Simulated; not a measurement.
**1T-NbSTe monolayer in a perpendicular field**

Aim: how the 1T-NbSTe monolayer screens a field along its normal, and what the field does to its bands. A positive field points along +c.

Calculated with an electronic-structure code; plane-wave DFT, PBE-D3(BJ), built-in PAW.

### Step 1. The starting structure

The cell holds 3 atoms: 1 Te, 1 Nb and 1 S. Cell: a = 3.724 Å, b = 3.724 Å, c = 37.574 Å, α = 90.0°, β = 90.0°, γ = 120.0°. Vacuum lies along c.

### Step 2. Relaxation

The starting cell is a guess, so the in-plane lattice and the atoms are relaxed first, with the slab cut off from its images along the normal.

File input.yaml:

```yaml
crystal:
  lattice:
    - [3.723864, 0.0, 0.0]
    - [-1.861932, 3.2249608242, 0.0]
    - [0.0, 0.0, 37.5739510811]
  atoms:
    - { symbol: Te, position: [0.6666666667, 0.3333333333, 0.4564332338] }
    - { symbol: Nb, position: [0.0, 0.0, 0.5072725113], spin: 1.0 }
    - { symbol: S, position: [0.3333333333, 0.6666666667, 0.5435667662] }
  periodic: [true, true, false]
magnetization:
  spin_polarized: true
kpoints:
  mp_grid: { grid: [12, 12, 1] }
hamiltonian:
  xc: pbe
  dispersion: d3bj
scf:
  occupations: { method: fermi_dirac, width: 0.05 }
  convergence: { dr2_threshold: 1.0e-09 }
relax:
  f_tol: 0.004
  max_steps: 90
  cell: {}
output:
  write_potential: true
  write_density: true
  volumetric_format: npy
```

Started as:

```bash
> dft run input.yaml --threads 2 --pin off --max-ram 3072MiB --backend cpu --events-out ev --progress --plain --runs-dir out
```

Then come: single point, field 0; atoms held, field 0.1 V/Å; atoms held, field -0.1 V/Å; response, atoms held. Settings of the main run: cutoff 420 eV, 12×12×1 k-mesh, smearing width 0.02585 eV, 1 layers, stack 1T-NbSTe monolayer.

What does the calculation give for the equivalent conductor thickness, atoms held?

The induced dipole equals that of a perfect conductor 5.71 Å thick, while the outer atoms lie 3.38 Å apart. The two faces differ: the vacuum level above lies 0.88 eV higher than the one below. There is no gap over 0.03 eV, with or without the field.

| Property | Result |
| --- | --- |
| gap without field | none |
| work function, upper face | 5.17 eV |
| step between the vacuum levels | 0.883 eV |
| equivalent conductor thickness, atoms held | 5.71 Å |

The first relaxation ran with spin and lost its moment, and the later runs have none; other magnetic states were not tried. Spin-orbit coupling is left out, which matters for the bands of elements this heavy.

Measured cost of this study's runs, whether or not they are used above (NbTeS, 3 atoms, k-mesh 12×12×1, cutoff 420 eV), all on 2 threads of Intel Xeon Platinum 8375C at 2.90GHz (Ice Lake), shared host:

| run | level | runs | wall time |
| --- | --- | --- | --- |
| cell relaxation | PBE-D3(BJ), spin-polarised | 1 | 3.6 min |
| SCF, bands and DOS | PBE-D3(BJ) | 1 | 10 s |
| SCF and bands | PBE-D3(BJ) | 2 | 8.9 to 11 s each |

[Logs are printed without paths, hosts, clocks, repeated set-up lines and the standing remarks that a program may print on its own settings, such as how far it seeks lower states.]

[Hosts, paths, dates, database ids (printed as entryN), source tags and the programs' standing remarks are cut or masked in the printed files.]

[Maps of the electrostatic potential energy from the program leave out the sawtooth potential of an applied field or a dipole correction, so their vacuum need not be flat; planar profiles and work functions include it.]
